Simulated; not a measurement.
# Scatterers in a linear Cu chain

Aim: how strongly do single defects scatter electrons in this chain?

Method: DFT RPBE, plane waves, PAW; relaxation of a chain's period, in the first sound run; inputs show where later runs differ.

## 1. Starting point

The cell holds 1 atom: 1 Cu. Cell: a = 7.500 Å, b = 7.500 Å, c = 2.455 Å, α = 90.0°, β = 90.0°, γ = 90.0°. Vacuum lies along a and b. The structure's axis is c.

## 2. The relaxed wire

Band widths follow the bond lengths, so the chain is relaxed first. The atoms and the third cell vector are free; the box across stays fixed as vacuum. Moments are seeded so that a magnetic state can form if it lies lower. A Fermi-Dirac smearing is set since the result may be a metal. The pressure printed is a third of the stress's trace over the whole box, vacuum included; only the stress along the axis is relaxed.

Input file input.yaml:

```yaml
crystal:
  lattice:
    - [7.5, 0.0, 0.0]
    - [0.0, 7.5, 0.0]
    - [0.0, 0.0, 2.4552]
  atoms:
    - { symbol: Cu, position: [0.5, 0.5, 0.0], spin: 0.5 }
magnetization:
  spin_polarized: true
kpoints:
  mp_grid: { grid: [1, 1, 33] }
scf:
  occupations: { method: fermi_dirac, width: 0.05 }
hamiltonian:
  xc: rpbe
relax:
  cell: { fix: [a, b, alpha, beta, gamma] }
  max_steps: 60
```

On the command line:

```
$ dft run input.yaml --threads 4 --pin off --max-ram 8192MiB --backend cpu --events-out ev --progress --plain --runs-dir out
```

Numbers of over 12 decimals in the logs are rounded to 6 here.

The program printed:

```text
Engine: dft, aarch64-unknown-linux-gnu
Pseudopotentials: kind: paw
Pseudopotential: Cu, paw, valence charge 19, recommended cutoff 420 eV (normal), Cu.paw
Functional definition: RPBE
  parameter kappa = 0.804
  parameter beta = 0.066725
  exchange = rpbe_x(kappa = kappa, mu = beta*pi^2/3)
  correlation = pbe_c(beta = beta)
Crystal: 1 atoms, lattice volume = 138.105 Å³
Basis set: ecut = 420 eV, 2681 PW (Γ), exchange–correlation on 108×108×36 points (8 copies of the dense FFT grid, shifted against one another)
Bands: 14, of which v1, the nominal top of the filled ones, is band 10 counted from 1 (9 counted from 0)
Symmetry: 16 space group operations
Space group: P4/mmm (ITA 123), of the structure as read, at distance tolerance 5.2e-5 Å
Magnetic group: BNS 123.339 (UNI 999), of the structure as read, at distance tolerance 5.2e-5 Å
k-points: 17 of 33
Non-local potential: Cu, projectors of the file, l = 0: 3, l = 1: 2, l = 2: 3, l = 3: 1
PAW form: soft (Blöchl's): semilocal exchange-correlation on the pseudo side does not see the compensation charge
PAW frozen core: Cu, regenerated for the run's functional, and the local potential with it (the file was generated under x = pbe(κ = 0.804, μ = 0.219515), c = pbe(β = 0.066725))
PAW one-centre angular grid: Cu, 590 points (default); XC on 64 Gauss nodes
Initial density: superposition of atomic densities (neutral atoms: chi_scale 0, normalization atom)
Starting moments: Σ|m| = 0.5 μB on 1 of 1 site
Initial wavefunctions: pseudopotential atomic-orbital guess
Functional: x = rpbe, c = pbe(β = 0.066725)
SCF iter   1: F=—  HF=-6628.742014 eV  |F-HF|=—  |Δ(HF+E_count)|=         —  Δρ=2.64e-2 (↑2.64e-2 ↓1.34e-2)  dr2=1.32e0  dr2_m=7.68e-2  M=0.274 μB ∫|m|=0.304 μB  β_m=0.30  ethr=3.10e-3  ⟨swp⟩=4.9  Hψ=2675  notcnv=0
preconditioner: auto → LDOS  [metal: Δε(μ)=0.056 eV  Ē_g=5.966 eV  σ=0.050 eV  W_gap=0.26  n_scr=20 (ndim 8)  ℏωp=10.5 eV  f_vac=0.741  D(μ)=2.52/eV (n_scr^D=12)]
spin=Collinear: LDOS preconditioning applied to the charge; magnetization (m = ρ↑ − ρ↓) channel mixes plain (no charge-response kernel on spin).
SCF iter   2: F=—  HF=-6628.609245 eV  |F-HF|=—  |Δ(HF+E_count)|=   1.33e-1  Δρ=1.53e-2 (↑1.53e-2 ↓8.01e-3)  dr2=8.63e-2  dr2_m=1.62e-1  M=0.147 μB ∫|m|=0.166 μB  β_m=0.30  ethr=3.10e-3  ⟨swp⟩=2.7  Hψ=1063  notcnv=0  defer=7
preconditioner: auto → Resta (q_TF=auto, 1.960 Å⁻¹)  ε∞=3.7  [insulator: Δε(μ)=0.221 eV  Ē_g=6.415 eV  σ=0.050 eV  W_gap=0.52  n_scr=20 (ndim 8)  ℏωp=10.5 eV  f_vac=0.746  D(μ)=2.14/eV (n_scr^D=8)  ε∞_Penn≈3.7  vacuum switching on, ρ_ref=3.0e-3 e/Å³]
spin=Collinear: Resta preconditioning applied to the charge; magnetization (m = ρ↑ − ρ↓) channel mixes plain (no charge-response kernel on spin).
SCF iter   3: F=—  HF=-6628.616999 eV  |F-HF|=—  |Δ(HF+E_count)|=   7.75e-3  Δρ=1.16e-2 (↑1.16e-2 ↓6.24e-3)  dr2=4.66e-2  dr2_m=9.68e-2  M=0.136 μB ∫|m|=0.148 μB  β_m=0.30  ethr=4.54e-4  ⟨swp⟩=1.1  Hψ=472  notcnv=0  defer=7
SCF iter   4: F=—  HF=-6628.626796 eV  |F-HF|=—  |Δ(HF+E_count)|=   9.80e-3  Δρ=9.22e-3 (↑7.41e-3 ↓9.22e-3)  dr2=3.27e-3  dr2_m=8.69e-2  M=0.090 μB ∫|m|=0.100 μB  β_m=0.30  ethr=2.46e-4  ⟨swp⟩=2.0  Hψ=642  notcnv=0  defer=7
SCF iter   5: F=—  HF=-6628.636965 eV  |F-HF|=—  |Δ(HF+E_count)|=   1.02e-2  Δρ=7.45e-3 (↑5.61e-3 ↓7.45e-3)  dr2=2.84e-3  dr2_m=5.38e-2  M=0.074 μB ∫|m|=0.085 μB  β_m=0.30  ethr=1.72e-5  ⟨swp⟩=2.2  Hψ=800  notcnv=0  defer=7
SCF iter   6: F=—  HF=-6628.640037 eV  |F-HF|=—  |Δ(HF+E_count)|=   3.07e-3  Δρ=5.46e-3 (↑4.40e-3 ↓5.46e-3)  dr2=1.12e-3  dr2_m=3.07e-2  M=0.067 μB ∫|m|=0.077 μB  β_m=0.30  ethr=1.50e-5  ⟨swp⟩=2.0  Hψ=737  notcnv=0  defer=7
SCF iter   7: F=—  HF=-6628.641453 eV  |F-HF|=—  |Δ(HF+E_count)|=   1.42e-3  Δρ=3.64e-3 (↑3.64e-3 ↓3.56e-3)  dr2=6.75e-6  dr2_m=1.64e-2  M=0.065 μB ∫|m|=0.074 μB  β_m=0.30  ethr=5.87e-6  ⟨swp⟩=2.0  Hψ=746  notcnv=0  defer=7
Mixer restart at iter 7: flushing history
spin-set hold released at iteration 7 (site moments contracting): the magnetisation degrees of freedom join the quasi-Newton model from the next iteration; the mixer history was flushed
SCF iter   8: F=—  HF=-6628.642379 eV  |F-HF|=—  |Δ(HF+E_count)|=   9.25e-4  Δρ=3.25e-3 (↑2.70e-3 ↓3.25e-3)  dr2=2.85e-4  dr2_m=1.12e-2  M=0.056 μB ∫|m|=0.064 μB  β_m=0.51  ethr=3.55e-8  ⟨swp⟩=2.1  Hψ=853  notcnv=0  defer=7
SCF iter   9: F=—  HF=-6628.649893 eV  |F-HF|=—  |Δ(HF+E_count)|=   7.51e-3  Δρ=3.85e-3 (↑3.60e-3 ↓3.85e-3)  dr2=4.67e-2  dr2_m=3.20e-5  M=0.053 μB ∫|m|=0.056 μB  β_m=0.24  ethr=3.55e-8  ⟨swp⟩=4.1  Hψ=1404  notcnv=0  defer=7  recentre
SCF iter  10: F=—  HF=-6628.643787 eV  |F-HF|=—  |Δ(HF+E_count)|=   6.11e-3  Δρ=1.23e-3 (↑1.23e-3 ↓1.17e-3)  dr2=4.71e-6  dr2_m=1.82e-3  M=0.039 μB ∫|m|=0.045 μB  β_m=0.59  ethr=3.55e-8  ⟨swp⟩=4.1  Hψ=1434  notcnv=0  defer=7
SCF iter  11: F=—  HF=-6628.644192 eV  |F-HF|=—  |Δ(HF+E_count)|=   4.06e-4  Δρ=3.84e-4 (↑3.84e-4 ↓3.03e-4)  dr2=5.10e-6  dr2_m=1.49e-4  M=0.019 μB ∫|m|=0.022 μB  β_m=0.79  ethr=2.48e-8  ⟨swp⟩=2.8  Hψ=1048  notcnv=0  defer=7
SCF iter  12: F=—  HF=-6628.644285 eV  |F-HF|=—  |Δ(HF+E_count)|=   9.23e-5  Δρ=2.19e-4 (↑2.19e-4 ↓6.36e-5)  dr2=6.53e-5  dr2_m=8.98e-6  M=0.007 μB ∫|m|=0.008 μB  β_m=0.90  ethr=2.48e-8  ⟨swp⟩=2.2  Hψ=904  notcnv=0  defer=7
SCF iter  13: F=—  HF=-6628.644273 eV  |F-HF|=—  |Δ(HF+E_count)|=   1.18e-5  Δρ=1.00e-5 (↑8.95e-6 ↓1.00e-5)  dr2=1.79e-7  dr2_m=5.53e-8  M=-0.000 μB ∫|m|=0.000 μB  β_m=0.95  ethr=2.48e-8  ⟨swp⟩=2.1  Hψ=913  notcnv=0  defer=7
SCF iter  14: F=—  HF=-6628.644273 eV  |F-HF|=—  |Δ(HF+E_count)|=   5.71e-8  Δρ=1.85e-5 (↑2.65e-6 ↓1.85e-5)  dr2=2.29e-7  dr2_m=1.39e-7  M=0.001 μB ∫|m|=0.001 μB  β_m=0.95  ethr=5.26e-10  ⟨swp⟩=4.0  Hψ=1391  notcnv=0
SCF iter  15: F=—  HF=-6628.644273 eV  |F-HF|=—  |Δ(HF+E_count)|=   4.66e-8  Δρ=4.88e-6 (↑2.91e-6 ↓4.88e-6)  dr2=3.51e-9  dr2_m=1.91e-8  M=0.000 μB ∫|m|=0.000 μB  β_m=0.96  ethr=5.26e-10  ⟨swp⟩=2.0  Hψ=1488  notcnv=0
SCF iter  16: F=—  HF=-6628.644273 eV  |F-HF|=—  |Δ(HF+E_count)|=   9.96e-9  Δρ=2.47e-6 (↑2.47e-6 ↓6.54e-7)  dr2=3.04e-9  dr2_m=3.03e-9  M=0.000 μB ∫|m|=0.000 μB  β_m=0.98  ethr=1.84e-11  ⟨swp⟩=3.0  Hψ=1181  notcnv=0
SCF iter  17: F=—  HF=-6628.644273 eV  |F-HF|=—  |Δ(HF+E_count)|=   1.21e-9  Δρ=3.79e-7 (↑3.79e-7 ↓8.00e-8)  dr2=9.18e-11  dr2_m=6.35e-11  M=0.000 μB ∫|m|=0.000 μB  β_m=0.99  ethr=1.60e-11  ⟨swp⟩=2.6  Hψ=1034  notcnv=0
SCF iter  18: F=-6628.644273 eV  HF=-6628.644273 eV  |F-HF|=7.73e-11  |Δ(HF+E_count)|=  1.55e-11  Δρ=1.51e-8 (↑1.51e-8 ↓1.14e-8)  dr2=7.95e-14  dr2_m=2.13e-13  M=0.000 μB ∫|m|=0.000 μB  ethr=1.00e-12  ⟨swp⟩=2.1  Hψ=850  notcnv=0
[...]
iter 10 did not close the SCF: its close was put off for a magnetic moment that had not settled (scf_convergence_deferred on its scf_iter line)
SCF iter  10: F=-6628.668651 eV  HF=-6628.668651 eV  |F-HF|=1.49e-9  |Δ(HF+E_count)|=   1.90e-8  Δρ=6.76e-7 (↑2.49e-7 ↓6.76e-7)  dr2=6.76e-10  dr2_m=8.36e-11  M=0.000 μB ∫|m|=0.000 μB  β_m=0.98  ethr=1.81e-10  ⟨swp⟩=2.3  Hψ=1521  notcnv=0
SCF iter  11: F=-6628.668651 eV  HF=-6628.668651 eV  |F-HF|=1.00e-10  |Δ(HF+E_count)|=  7.08e-10  Δρ=7.78e-8 (↑6.10e-8 ↓7.78e-8)  dr2=1.23e-11  dr2_m=2.32e-12  M=-0.000 μB ∫|m|=0.000 μB  ethr=3.56e-12  ⟨swp⟩=1.3  Hψ=1255  notcnv=0
the starting moments were not kept: the SCF closed with an absolute magnetisation of 6.3e-6 μB, where they sum to 0.5 μB in size (1 site). That is at most 0.1 of that sum. Measured as dr2_m measures the in/out step, that magnetisation stands 4.6e-11 eV from none, at or under the dr2_threshold of 1.0e-7 eV: it is no larger than a step whose dr2_m would equal this threshold.
SCF 3 converged in 11 iterations: F = -6628.668651 eV  dr2 = 1.23e-11
relax step   3: F+E_penalty+E_count = -6628.66865060 eV  Δ(F+E_penalty+E_count) = -1.122e-2 eV  max|allowed force component| = 0.000e0 eV/Å  Δτ_max = 0.0000 Å  P = +0.033 GPa  Ω = 130.631 Å³  energy of the carried Pulay correction = +8.120e-4 eV  fix = [a, b, alpha, beta, gamma]  reactions: a -0.118, b -0.118 GPa  (11 SCF iters, dr2 threshold 1.00e-7 eV, accepted)
[...]
relax step   4: F+E_penalty+E_count = -6628.66983297 eV  Δ(F+E_penalty+E_count) = -1.182e-3 eV  max|allowed force component| = 0.000e0 eV/Å  Δτ_max = 0.0000 Å  P = -0.074 GPa  Ω = 131.863 Å³  energy of the carried Pulay correction = +6.764e-4 eV  fix = [a, b, alpha, beta, gamma]  reactions: a -0.118, b -0.118 GPa  (10 SCF iters, dr2 threshold 1.00e-7 eV, accepted)
Basis set: ecut = 420 eV, 2551 PW (Γ), exchange–correlation on 108×108×32 points (8 copies of the dense FFT grid, shifted against one another)
Initial wavefunctions: pseudopotential atomic-orbital guess (no wavefunctions were taken with the density)
iter 1 solved again at ethr=1.68e-7 eV; its pass at ethr=3.10e-3 eV (dr2=3.20e-5 eV) is discarded
SCF iter   1: F=—  HF=-6628.669052 eV  |F-HF|=—  |Δ(HF+E_count)|=         —  Δρ=3.60e-5 (↑3.60e-5 ↓3.60e-5)  dr2=1.16e-6  dr2_m=6.58e-13  M=0.000 μB ∫|m|=0.000 μB  β_m=0.30  ethr=1.68e-7  ⟨swp⟩=3.1  Hψ=4018  notcnv=0
preconditioner: auto → Resta (q_TF=auto, 1.975 Å⁻¹)  ε∞=3.5  [insulator: Δε(μ)=0.152 eV  Ē_g=6.717 eV  σ=0.050 eV  W_gap=0.63  n_scr=20 (ndim 8)  ℏωp=10.7 eV  f_vac=0.754  D(μ)=1.52/eV (n_scr^D=8)  ε∞_Penn≈3.5  vacuum switching on, ρ_ref=3.3e-3 e/Å³]
spin=Collinear: Resta preconditioning applied to the charge; magnetization (m = ρ↑ − ρ↓) channel mixes plain (no charge-response kernel on spin).
SCF iter   2: F=—  HF=-6628.669057 eV  |F-HF|=—  |Δ(HF+E_count)|=   5.25e-6  Δρ=5.04e-5 (↑5.04e-5 ↓5.04e-5)  dr2=7.09e-6  dr2_m=4.16e-13  M=0.000 μB ∫|m|=0.000 μB  β_m=0.30  ethr=6.09e-9  ⟨swp⟩=2.0  Hψ=760  notcnv=0
SCF iter   3: F=—  HF=-6628.669058 eV  |F-HF|=—  |Δ(HF+E_count)|=   6.76e-7  Δρ=1.89e-5 (↑1.89e-5 ↓1.89e-5)  dr2=2.49e-7  dr2_m=2.92e-13  M=0.000 μB ∫|m|=0.000 μB  β_m=0.22  ethr=6.09e-9  ⟨swp⟩=2.0  Hψ=664  notcnv=0
SCF iter   4: F=—  HF=-6628.669058 eV  |F-HF|=—  |Δ(HF+E_count)|=   6.07e-7  Δρ=9.00e-6 (↑9.00e-6 ↓9.00e-6)  dr2=6.06e-8  dr2_m=1.52e-13  M=0.000 μB ∫|m|=0.000 μB  β_m=0.68  ethr=1.31e-9  ⟨swp⟩=2.9  Hψ=809  notcnv=0
SCF iter   5: F=—  HF=-6628.669058 eV  |F-HF|=—  |Δ(HF+E_count)|=   2.02e-7  Δρ=2.83e-6 (↑2.81e-6 ↓2.83e-6)  dr2=2.39e-8  dr2_m=9.12e-14  M=0.000 μB ∫|m|=0.000 μB  β_m=0.84  ethr=3.19e-10  ⟨swp⟩=2.0  Hψ=770  notcnv=0
SCF iter   6: F=—  HF=-6628.669058 eV  |F-HF|=—  |Δ(HF+E_count)|=   4.67e-9  Δρ=2.70e-7 (↑2.70e-7 ↓2.59e-7)  dr2=1.46e-10  dr2_m=6.13e-14  M=0.000 μB ∫|m|=0.000 μB  β_m=0.87  ethr=1.26e-10  ⟨swp⟩=2.5  Hψ=648  notcnv=0
SCF iter   7: F=—  HF=-6628.669058 eV  |F-HF|=—  |Δ(HF+E_count)|=   6.14e-8  Δρ=7.59e-8 (↑7.59e-8 ↓6.43e-8)  dr2=1.29e-11  dr2_m=5.09e-14  M=0.000 μB ∫|m|=0.000 μB  β_m=0.94  ethr=1.00e-12  ⟨swp⟩=2.1  Hψ=602  notcnv=0
SCF iter   8: F=-6628.669058 eV  HF=-6628.669058 eV  |F-HF|=4.55e-12  |Δ(HF+E_count)|=  1.82e-12  Δρ=1.37e-8 (↑3.70e-9 ↓1.37e-8)  dr2=3.16e-13  dr2_m=3.66e-14  M=0.000 μB ∫|m|=0.000 μB  ethr=1.00e-12  ⟨swp⟩=4.1  Hψ=1553  notcnv=0
the starting moments were not kept: the SCF closed with an absolute magnetisation of 5.9e-7 μB, where they sum to 0.5 μB in size (1 site). That is at most 0.1 of that sum. Measured as dr2_m measures the in/out step, that magnetisation stands 9.4e-13 eV from none, at or under the dr2_threshold of 1.0e-11 eV: it is no larger than a step whose dr2_m would equal this threshold.
SCF 5 converged in 8 iterations: F = -6628.669058 eV  dr2 = 3.16e-13
relax step   5: F+E_penalty+E_count = -6628.66905829 eV  Δ(F+E_penalty+E_count) = +7.747e-4 eV  max|allowed force component| = 0.000e0 eV/Å  Δτ_max = 0.0000 Å  P = -0.072 GPa  Ω = 131.863 Å³  fix = [a, b, alpha, beta, gamma]  reactions: a -0.116, b -0.116 GPa  stress off target by 1.63e-2 GPa on what of the cell is left free  SCF on the basis re-selected at this cell (its energy is not comparable with the rows above)  (8 SCF iters)
basis re-selected at this cell: Δ(F+E_penalty+E_count) = +7.747e-4 eV, ΔP = +0.002 GPa vs the last step (what re-selecting the basis moved, of the pressure what is left beyond the Pulay correction that the steps carried, after the strain that the cell walked since its last selection, with what the two solves' SCF thresholds leave and, on support functions, any second-order correction that the steps lacked; it is no measure of the basis error at this ecutwfc). The dense FFT grid was sized anew with the basis: this SCF ran on 54×54×16 points, the steps before it on 54×54×18, so part of this shift can come from that change (see relax.cell in the input reference). [rest of the remark cut]
SCF converged after 8 iterations
Magnetization: 0.0000 μB (9.5000 up, 9.5000 down)
Absolute magnetization: 0.0000 μB (∫|ρ↑−ρ↓|, with the PAW one-centre terms)
Spin contamination: 0.0000 ħ² per cell (⟨S²⟩ above its minimum at these occupations)
Per-site moments (μB) at R_I (Å): [(5.652006452166523e-7, 0.966999)]
Free energy (F): -6628.669058 eV
Harris-Foulkes:  -6628.669058 eV  (|F-HF|=4.55e-12)
Internal energy: -6628.654876 eV  (E = F + TS)
E sigma→0 (E₀):  -6628.661967 eV
Entropy (-TS):   -0.014182 eV (-14.182 meV/atom)
Fermi energy:    -3.149002 eV
--- Per-component energies (eV) ---
  E_band       = -699.327956
  E_kinetic    = 299.794886
  E_local      = -9142.248436  (includes V_loc(G=0)·N_el)
  E_nonlocal   = 401.722350
  E_hartree    = 4162.087917
  E_xc         = -86.040357
  E_vxc        = -110.226611  (∫ρ·V_xc dr)
  E_paw        = -1679.577576  (= ΣΔE_a)
  E_vpaw       = -472.546208  (= ΣTr[D̂ρ^β])
  E_aug_tail   = 0.000293  (compensation charges beyond the density's cutoff)
  E_ewald      = -584.351691
  E_core_change = -0.042261  (= ΣΔE_core)
  E_smearing   = -0.014182  (= −TS)
  E_closure    = 0.000000  (closes the sum)
  Σ components = -6628.669058   (vs F -6628.669058, Δ=0.00e0)
--- Forces (eV/Å), atoms counted from 1 ---
  atom   1  Cu     0.00000000    -0.00000000     0.00000000
  max |Σ_I F_I| component: 2.52e-29 eV/Å
--- Stress (GPa, compression-positive) ---
       -0.116002       0.000000       0.000000
        0.000000      -0.116002       0.000000
        0.000000       0.000000       0.016279
  P = ⅓ Tr σ = -0.0719 GPa (-0.719 kbar)
--- Relaxed structure (4 steps of the walk, 4 accepted, 1 SCFs on fresh bases) ---
  F+E_penalty+E_count = -6628.66905829 eV   max|allowed force component| = 0.000e0 eV/Å   (the final SCF, on the basis selected at the relaxed cell)
  cell:  # Å, volume = 131.8634 Å³
    - [7.5, 0.0, 0.0]
    - [0.0, 7.5, 0.0]
    - [0.0, 0.0, 2.344239]
  atoms:
    - { symbol: Cu, position: [0.5, 0.5, 0.0] }
```

The job ended after 8.5 s (4 threads of Arm Neoverse V1, shared host; peak memory 0.4 GiB).

The steps of the relaxation:

| step | energy less that of the first step (eV) | largest force component (eV/Å) | pressure (GPa) | volume (Å³) |
| --- | --- | --- | --- | --- |
| 1 | 0.0000 | 0.0000 | -0.47 | 138.10 |
| 2 | -0.0132 | 0.0000 | -0.37 | 136.09 |
| 3 | -0.0244 | 0.0000 | 0.03 | 130.63 |
| 4 | -0.0256 | 0.0000 | -0.07 | 131.86 |
| 5* | -0.0248 | 0.0000 | -0.07 | 131.86 |

Relaxation steps marked * repeat the geometry before them on a plane-wave basis chosen anew for their cell, so energy and pressure can jump there.

| cell as run | before | after | change |
| --- | --- | --- | --- |
| c (Å) | 2.455 | 2.344 | -4.5 % |

Final coordinates:

```xyz
1
Lattice="7.5000 0.0000 0.0000 0.0000 7.5000 0.0000 0.0000 0.0000 2.3442" Properties=species:S:1:pos:R:3
Cu    3.7500    3.7500    0.0000
```

This step gave:

| Quantity | Value |
| --- | --- |
| energy at zero smearing | -6628.6620 eV |
| cell length along the wire | 2.344 Å |

The cell's length comes to 2.344 Å with no moment.

(Continued in part 2 of 4.)

[Logs are printed without paths, hosts, clocks, repeated set-up lines and the standing remarks that a program may print on its own settings, such as how far it seeks lower states.]

[Hosts, paths, dates, database ids (printed as entryN), source tags and the programs' standing remarks are cut or masked in the printed files.]
